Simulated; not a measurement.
# Te on Ti(0001), hcp start, 2x2 cell: photoemission fingerprints, part 2 of 4

Wanted: core-level shifts and unfolded surface bands for Te on Ti(0001), hcp start, 2x2 cell.

DFT, PBE, plane-wave PAW, default files, scalar-relativistic.

So far, work function, upper face (eV): step 2 (the clean face) 4.41.

### 3. Relaxation

System of this step: Ti16Te. The cell holds 17 atoms: 1 Te and 16 Ti. Its edges and angles: a = 5.880 Å, b = 5.880 Å, c = 23.725 Å, α = 90.0°, β = 90.0°, γ = 60.0°. It derives from Ti. How the cell was made: adsorbate; added: Te; site: hcp; coverage 0.25 monolayer; cell: 2x2; on one face. Regions: ad, 1 atom (1 Te); L1, 4 atoms (4 Ti); L2, 4 atoms (4 Ti); L3, 4 atoms (4 Ti); rest, 4 atoms (4 Ti). Vacuum lies along c.

Levels and vacuum steps follow bond lengths, so the atoms are relaxed first. 8 atoms are held to stand for the bulk. A dipole correction cancels the field between unlike faces.

The input, input.yaml:

```yaml
crystal:
  lattice:
    - [5.88, 0.0, 0.0]
    - [2.94, 5.0922293743, 0.0]
    - [0.0, 0.0, 23.725]
  atoms:
    - { symbol: Te, position: [0.333875823, 0.333333333, 0.683877766] }
    - { symbol: Ti, position: [0.0, 0.0, 0.610115911] }
    - { symbol: Ti, position: [0.5, 0.0, 0.610115911] }
    - { symbol: Ti, position: [0.0, 0.5, 0.610115911] }
    - { symbol: Ti, position: [0.5, 0.5, 0.610115911] }
    - { symbol: Ti, position: [0.833333333, 0.333333333, 0.512118019] }
    - { symbol: Ti, position: [0.333333333, 0.333333333, 0.512118019] }
    - { symbol: Ti, position: [0.833333333, 0.833333333, 0.512118019] }
    - { symbol: Ti, position: [0.333333333, 0.833333333, 0.512118019] }
    - { symbol: Ti, position: [0.0, 0.0, 0.414120126] }
    - { symbol: Ti, position: [0.5, 0.0, 0.414120126] }
    - { symbol: Ti, position: [0.0, 0.5, 0.414120126] }
    - { symbol: Ti, position: [0.5, 0.5, 0.414120126] }
    - { symbol: Ti, position: [0.833333333, 0.333333333, 0.316122234] }
    - { symbol: Ti, position: [0.333333333, 0.333333333, 0.316122234] }
    - { symbol: Ti, position: [0.833333333, 0.833333333, 0.316122234] }
    - { symbol: Ti, position: [0.333333333, 0.833333333, 0.316122234] }
kpoints:
  mp_grid: { grid: [6, 6, 1] }
scf:
  occupations: { method: fermi_dirac, width: 0.05 }
  n_extra_bands: 14
hamiltonian:
  xc: pbe
  pseudopotentials: { kind: paw }
output:
  forces: true
  write_potential: true
  volumetric_format: []
efield:
  axis: 3
  dipole_correction: true
relax:
  f_tol: 0.03
  max_steps: 45
  constraints: [{ sites: [9, 10, 11, 12, 13, 14, 15, 16] }]
```

Launch:

```console
$ dft run input.yaml --threads 8 --pin off --max-ram 20480MiB --backend cpu --events-out ev --progress --plain --runs-dir out
```

Numbers of over 12 decimals in the logs are rounded to 6 here.

Output:

```text
[...]
Crystal: 17 atoms, lattice volume = 710.381 Å³
Basis set: ecut = 420 eV, 13831 PW (Γ), exchange–correlation on 80×80×320 points (8 copies of the dense FFT grid, shifted against one another)
Bands: 118, of which v1, the nominal top of the filled ones, is band 104 counted from 1 (103 counted from 0)
Symmetry: 1 space group operations
[...]
k-points: 20 of 36 (time reversal used)
[...]
SCF iter   1: F=—  HF=-46968.483083 eV  |F-HF|=—  |Δ(HF+E_count)|=         —  Δρ=9.32e-3  dr2=1.21e1  ethr=1.77e-3  p=-0.028 e·Å  D=-7.16e-3 V/Å  ΔV_dip=0.17 eV  dr2_dipole=6.11e0  V_vac-E_F(+/−)=4.24/4.08 eV  ⟨swp⟩=9.7  Hψ=10733  notcnv=0
[...]
SCF iter   7: F=-46968.330311 eV  HF=-46968.330313 eV  |F-HF|=2.25e-6  |Δ(HF+E_count)|=   1.56e-5  Δρ=2.03e-5  dr2=6.71e-6  ethr=1.08e-8  p=0.033 e·Å  D=8.34e-3 V/Å  ΔV_dip=-0.20 eV  dr2_dipole=4.73e-7  V_vac-E_F(+/−)=4.24/4.43 eV  ⟨swp⟩=15.7  Hψ=23449  notcnv=0
SCF 1 converged in 7 iterations: F = -46968.330311 eV  dr2 = 6.71e-6
[...]
relax step   1: F+E_penalty+E_count = -46968.33031054 eV  Δ(F+E_penalty+E_count) = +0.000e0 eV  max|allowed force component| = 6.919e0 eV/Å  Δτ_max = 0.0000 Å  (7 SCF iters, dr2 threshold 2.25e-5 eV, accepted)
[...]
SCF iter   7: F=-46969.594426 eV  HF=-46969.594429 eV  |F-HF|=2.81e-6  |Δ(HF+E_count)|=   3.87e-6  Δρ=1.24e-5  dr2=4.71e-6  ethr=4.81e-8  p=0.004 e·Å  D=1.01e-3 V/Å  ΔV_dip=-0.02 eV  dr2_dipole=3.53e-7  V_vac-E_F(+/−)=4.43/4.45 eV  ⟨swp⟩=14.1  Hψ=22481  notcnv=0
SCF 2 converged in 7 iterations: F = -46969.594426 eV  dr2 = 4.71e-6
[...]
relax step   2: F+E_penalty+E_count = -46969.59442593 eV  Δ(F+E_penalty+E_count) = -1.264e0 eV  max|allowed force component| = 1.793e0 eV/Å  Δτ_max = 0.1949 Å  (7 SCF iters, dr2 threshold 1.00e-4 eV, accepted)
[...]
SCF iter   1: F=—  HF=-46969.837756 eV  |F-HF|=—  |Δ(HF+E_count)|=         —  Δρ=6.88e-3  dr2=1.64e0  ethr=7.29e-4  p=0.004 e·Å  D=1.01e-3 V/Å  ΔV_dip=-0.02 eV  dr2_dipole=1.28e-1  V_vac-E_F(+/−)=4.42/4.44 eV  ⟨swp⟩=1.0  Hψ=7656  notcnv=0
[...]
eigensolver tolerance schedule calibrated: the retry pair's looser diagonalisation under-reported the residual by θ = 0.07 (0.12/decade); ethr = c·dr2/N_el runs at the constant in force after the calibration composes with the one it found (an armed cap, an earlier calibration), c = 7.1e-2
[...]
SCF iter   2: F=—  HF=-46969.760139 eV  |F-HF|=—  |Δ(HF+E_count)|=   7.76e-2  Δρ=2.51e-3  dr2=9.80e-2  ethr=5.61e-4  p=-0.008 e·Å  D=-1.94e-3 V/Å  ΔV_dip=0.05 eV  dr2_dipole=2.60e-3  V_vac-E_F(+/−)=4.50/4.46 eV  ⟨swp⟩=3.5  Hψ=3401  notcnv=0
[...]
SCF iter   6: F=-46969.751564 eV  HF=-46969.751587 eV  |F-HF|=2.37e-5  |Δ(HF+E_count)|=   1.15e-5  Δρ=4.11e-5  dr2=2.93e-5  ethr=3.42e-8  p=-0.009 e·Å  D=-2.20e-3 V/Å  ΔV_dip=0.05 eV  dr2_dipole=3.38e-6  V_vac-E_F(+/−)=4.51/4.46 eV  ⟨swp⟩=13.7  Hψ=23110  notcnv=0
SCF 3 converged in 6 iterations: F = -46969.751564 eV  dr2 = 2.93e-5
relax step   3: F+E_penalty+E_count = -46969.75156372 eV  Δ(F+E_penalty+E_count) = -1.571e-1 eV  max|allowed force component| = 1.750e-1 eV/Å  Δτ_max = 0.1957 Å  (6 SCF iters, dr2 threshold 1.00e-4 eV, accepted)
[... from here on, the SCF cycles and remarks between the steps are left out ...]
relax step   4: F+E_penalty+E_count = -46969.75875406 eV  Δ(F+E_penalty+E_count) = -7.190e-3 eV  max|allowed force component| = 4.100e-2 eV/Å  Δτ_max = 0.0233 Å  (6 SCF iters, dr2 threshold 1.91e-6 eV, accepted)
relax step   5: F+E_penalty+E_count = -46969.75959326 eV  Δ(F+E_penalty+E_count) = -8.392e-4 eV  max|allowed force component| = 2.817e-2 eV/Å  Δτ_max = 0.0223 Å  (7 SCF iters, accepted)
relax step   6: F+E_penalty+E_count = -46969.76046161 eV  Δ(F+E_penalty+E_count) = -8.684e-4 eV  max|allowed force component| = 2.287e-2 eV/Å  Δτ_max = 0.0387 Å  (8 SCF iters, accepted)
relax step   7: F+E_penalty+E_count = -46969.76112375 eV  Δ(F+E_penalty+E_count) = -6.621e-4 eV  max|allowed force component| = 3.265e-2 eV/Å  Δτ_max = 0.0142 Å  (7 SCF iters, accepted)
relax step   8: F+E_penalty+E_count = -46969.77978638 eV  Δ(F+E_penalty+E_count) = -1.866e-2 eV  max|allowed force component| = 1.933e-1 eV/Å  Δτ_max = 0.2000 Å  (9 SCF iters, accepted)
relax step   9: F+E_penalty+E_count = -46969.78696585 eV  Δ(F+E_penalty+E_count) = -7.179e-3 eV  max|allowed force component| = 3.551e-1 eV/Å  Δτ_max = 0.1981 Å  (6 SCF iters, dr2 threshold 3.74e-5 eV, accepted)
relax step  10: F+E_penalty+E_count = -46969.81464662 eV  Δ(F+E_penalty+E_count) = -2.768e-2 eV  max|allowed force component| = 2.866e-1 eV/Å  Δτ_max = 0.0682 Å  (5 SCF iters, dr2 threshold 1.00e-4 eV, accepted)
relax step  11: F+E_penalty+E_count = -46969.84600419 eV  Δ(F+E_penalty+E_count) = -3.136e-2 eV  max|allowed force component| = 2.286e-1 eV/Å  Δτ_max = 0.2000 Å  (6 SCF iters, dr2 threshold 5.35e-5 eV, accepted)
relax step  12: F+E_penalty+E_count = -46969.86624547 eV  Δ(F+E_penalty+E_count) = -2.024e-2 eV  max|allowed force component| = 2.027e-1 eV/Å  Δτ_max = 0.1962 Å  (6 SCF iters, dr2 threshold 3.32e-5 eV, accepted)
relax step  13: F+E_penalty+E_count = -46969.87427533 eV  Δ(F+E_penalty+E_count) = -8.030e-3 eV  max|allowed force component| = 5.252e-2 eV/Å  Δτ_max = 0.1510 Å  (7 SCF iters, dr2 threshold 2.61e-5 eV, accepted)
relax step  14: F+E_penalty+E_count = -46969.87470431 eV  Δ(F+E_penalty+E_count) = -4.290e-4 eV  max|allowed force component| = 4.221e-2 eV/Å  Δτ_max = 0.0339 Å  (8 SCF iters, accepted)
SCF iter   1: F=—  HF=-46969.876224 eV  |F-HF|=—  |Δ(HF+E_count)|=         —  Δρ=6.21e-4  dr2=1.19e-2  ethr=6.30e-5  p=-0.011 e·Å  D=-2.90e-3 V/Å  ΔV_dip=0.07 eV  dr2_dipole=1.06e-3  V_vac-E_F(+/−)=4.52/4.46 eV  ⟨swp⟩=2.2  Hψ=3947  notcnv=0
[...]
SCF iter   7: F=-46969.875722 eV  HF=-46969.875722 eV  |F-HF|=1.01e-8  |Δ(HF+E_count)|=   1.47e-7  Δρ=1.70e-6  dr2=4.56e-8  ethr=4.81e-11  p=-0.012 e·Å  D=-3.10e-3 V/Å  ΔV_dip=0.07 eV  dr2_dipole=3.52e-9  V_vac-E_F(+/−)=4.53/4.46 eV  ⟨swp⟩=12.8  Hψ=17195  notcnv=0
SCF 15 converged in 7 iterations: F = -46969.875722 eV  dr2 = 4.56e-8
relax step  15: F+E_penalty+E_count = -46969.87572165 eV  Δ(F+E_penalty+E_count) = -1.017e-3 eV  max|allowed force component| = 5.506e-3 eV/Å  Δτ_max = 0.0202 Å  (7 SCF iters, accepted)
NSCF: frozen V_eff on 20 k-points
[...]
SCF converged after 7 iterations
Free energy (F): -46969.875722 eV
[...]
Internal energy: -46969.623055 eV  (E = F + TS)
E sigma→0 (E₀):  -46969.749388 eV
Entropy (-TS):   -0.252667 eV (-14.863 meV/atom)
Fermi energy:    3.236253 eV
Dipole field:    D = -0.003053 V/Å  (p = -0.011984 e·Å, saw-weighted, corrected)
Work function:   Φ+ = 4.5285 eV   Φ− = 4.4559 eV
[...]
--- Forces (eV/Å), atoms counted from 1 ---
  atom   1  Te     0.00205986     0.00071461     0.00088929
  atom   2  Ti     0.00299043    -0.00065908     0.00366875
  atom   3  Ti     0.00140902     0.00545655     0.00017042
  atom   4  Ti    -0.00254632    -0.00014868     0.00056612
  atom   5  Ti    -0.00157576    -0.00550550    -0.00053911
  atom   6  Ti     0.00131603     0.00459365    -0.00156204
  atom   7  Ti     0.00414496    -0.00264846     0.00009429
  atom   8  Ti    -0.00279071    -0.00257011    -0.00152572
  atom   9  Ti    -0.00156581    -0.00136580     0.00027228
  atom  10  Ti    -0.19617864     0.11391964    -0.56705884
  atom  11  Ti     0.08449883    -0.03006526    -0.68255809
  atom  12  Ti     0.01101753    -0.00745425    -0.38220881
  atom  13  Ti     0.06816790    -0.05760238    -0.68092902
  atom  14  Ti    -0.02347108     0.00195869     0.57998840
  atom  15  Ti     0.03074832    -0.01792939     0.58894548
  atom  16  Ti    -0.01349145     0.01954486     0.57947246
  atom  17  Ti     0.03523966    -0.02022705     0.56228841
  max |Σ_I F_I| component: 2.72e-5 eV/Å
--- Band table (eV; the first three rows and the last of 20) ---
  k-point 0: bands = [... 100 lower, 3.2931, 3.4623, 3.5046, 3.6442, 3.6721, 3.7302, 3.7823, 3.8930, ... 10 higher]
  k-point 1: bands = [... 100 lower, 3.2687, 3.4013, 3.4163, 3.4945, 3.5418, 3.6017, 3.6636, 3.7702, ... 10 higher]
  k-point 2: bands = [... 100 lower, 3.0676, 3.1735, 3.2149, 3.2291, 3.2842, 3.3665, 3.4121, 3.4740, ... 10 higher]
  k-point 19: bands = [... 100 lower, 2.8145, 2.9198, 2.9338, 2.9721, 3.1305, 3.1848, 3.2708, 3.3047, ... 10 higher]
--- Relaxed structure (15 steps of the walk, 15 accepted, 0 SCFs on fresh bases) ---
  F+E_penalty+E_count = -46969.87572165 eV   max|allowed force component| = 5.506e-3 eV/Å
  atoms:
    - { symbol: Te, position: [0.529578, 0.234985, 0.696956] }
    - { symbol: Ti, position: [-0.00438505, 0.00208606, 0.610810] }
    - { symbol: Ti, position: [0.492323, -0.016881, 0.604624] }
    - { symbol: Ti, position: [0.025705, 0.487194, 0.615324] }
    - { symbol: Ti, position: [0.492062, 0.524596, 0.604661] }
    - { symbol: Ti, position: [0.844868, 0.334298, 0.517730] }
    - { symbol: Ti, position: [0.337986, 0.331016, 0.515369] }
    - { symbol: Ti, position: [0.844976, 0.820786, 0.517689] }
    - { symbol: Ti, position: [0.321265, 0.839426, 0.511314] }
    - { symbol: Ti, position: [0.0, 0.0, 0.414120126] }
    - { symbol: Ti, position: [0.5, 0.0, 0.414120126] }
    - { symbol: Ti, position: [-5.551115123125783e-17, 0.500000, 0.414120126] }
    - { symbol: Ti, position: [0.500000, 0.500000, 0.414120126] }
    - { symbol: Ti, position: [0.833333333, 0.333333, 0.316122234] }
    - { symbol: Ti, position: [0.333333333, 0.333333, 0.316122234] }
    - { symbol: Ti, position: [0.833333, 0.833333, 0.316122234] }
    - { symbol: Ti, position: [0.333333, 0.833333, 0.316122234] }
```

Elapsed: 5.9 min, on 8 threads of Arm Neoverse V2, shared host; peak memory 3.5 GiB; 47 min of CPU time.

Relaxation path:

```tsv
step	energy less that of the first step (eV)	largest force component (eV/Å)
1	0.0000	6.9195
2	-1.2641	1.7931
3	-1.4213	0.1750
4	-1.4284	0.0410
5	-1.4293	0.0282
6	-1.4302	0.0229
7	-1.4308	0.0326
8	-1.4495	0.1933
9	-1.4567	0.3551
10	-1.4843	0.2866
11	-1.5157	0.2286
12	-1.5359	0.2027
13	-1.5440	0.0525
14	-1.5444	0.0422
15	-1.5454	0.0055
```

The atoms that moved most (Å):

```tsv
atom	dx	dy	dz	length
Te1	0.862	-0.501	0.310	1.044
Ti3	-0.095	-0.086	-0.130	0.183
Ti5	0.026	0.125	-0.129	0.182
Ti4	0.113	-0.065	0.124	0.180
Ti6	0.071	0.005	0.133	0.151
Ti8	0.032	-0.064	0.132	0.150
Ti7	0.021	-0.012	0.077	0.081
Ti9	-0.053	0.031	-0.019	0.064
```

The relaxed structure:

```cif
data_structure
_symmetry_space_group_name_H-M 'P 1'
_symmetry_Int_Tables_number 1
_cell_length_a 5.8800
_cell_length_b 5.8800
_cell_length_c 23.7250
_cell_angle_alpha 90.000
_cell_angle_beta 90.000
_cell_angle_gamma 60.000
_cell_volume 710.38
loop_
_atom_site_label
_atom_site_type_symbol
_atom_site_fract_x
_atom_site_fract_y
_atom_site_fract_z
_atom_site_occupancy
Te1 Te 0.52958 0.23498 0.69696 1
Ti2 Ti 0.99561 0.00209 0.61081 1
Ti3 Ti 0.49232 0.98312 0.60462 1
Ti4 Ti 0.02570 0.48719 0.61532 1
Ti5 Ti 0.49206 0.52460 0.60466 1
Ti6 Ti 0.84487 0.33430 0.51773 1
Ti7 Ti 0.33799 0.33102 0.51537 1
Ti8 Ti 0.84498 0.82079 0.51769 1
Ti9 Ti 0.32127 0.83943 0.51131 1
Ti10 Ti 0.00000 0.00000 0.41412 1
Ti11 Ti 0.50000 0.00000 0.41412 1
Ti12 Ti 0.00000 0.50000 0.41412 1
Ti13 Ti 0.50000 0.50000 0.41412 1
Ti14 Ti 0.83333 0.33333 0.31612 1
Ti15 Ti 0.33333 0.33333 0.31612 1
Ti16 Ti 0.83333 0.83333 0.31612 1
Ti17 Ti 0.33333 0.83333 0.31612 1
```

This step gave:

```
free energy               : -46969.8757 eV
energy at zero smearing   : -46969.7494 eV
smearing term TS          : 0.2527 eV
Fermi energy              : 3.236 eV
symmetry operations       : 1
work function, upper face : 4.529 eV
work function, lower face : 4.455 eV
```

The relaxation ends 91 meV an atom lower, with a largest force component of 0.0055 eV/Å on the free atoms. Between step 2 and this run (17 atoms) the value for the work function, upper face moves from 4.41 eV to 4.53 eV (+3 %).

(Continued in part 3 of 4.)

[Logs are printed without paths, hosts, clocks, repeated set-up lines and the standing remarks that a program may print on its own settings, such as how far it seeks lower states.]

[Hosts, paths, dates, database ids (printed as entryN), source tags and the programs' standing remarks are cut or masked in the printed files.]

[Maps of the electrostatic potential energy from the program leave out the sawtooth potential of an applied field or a dipole correction, so their vacuum need not be flat; work functions include it.]
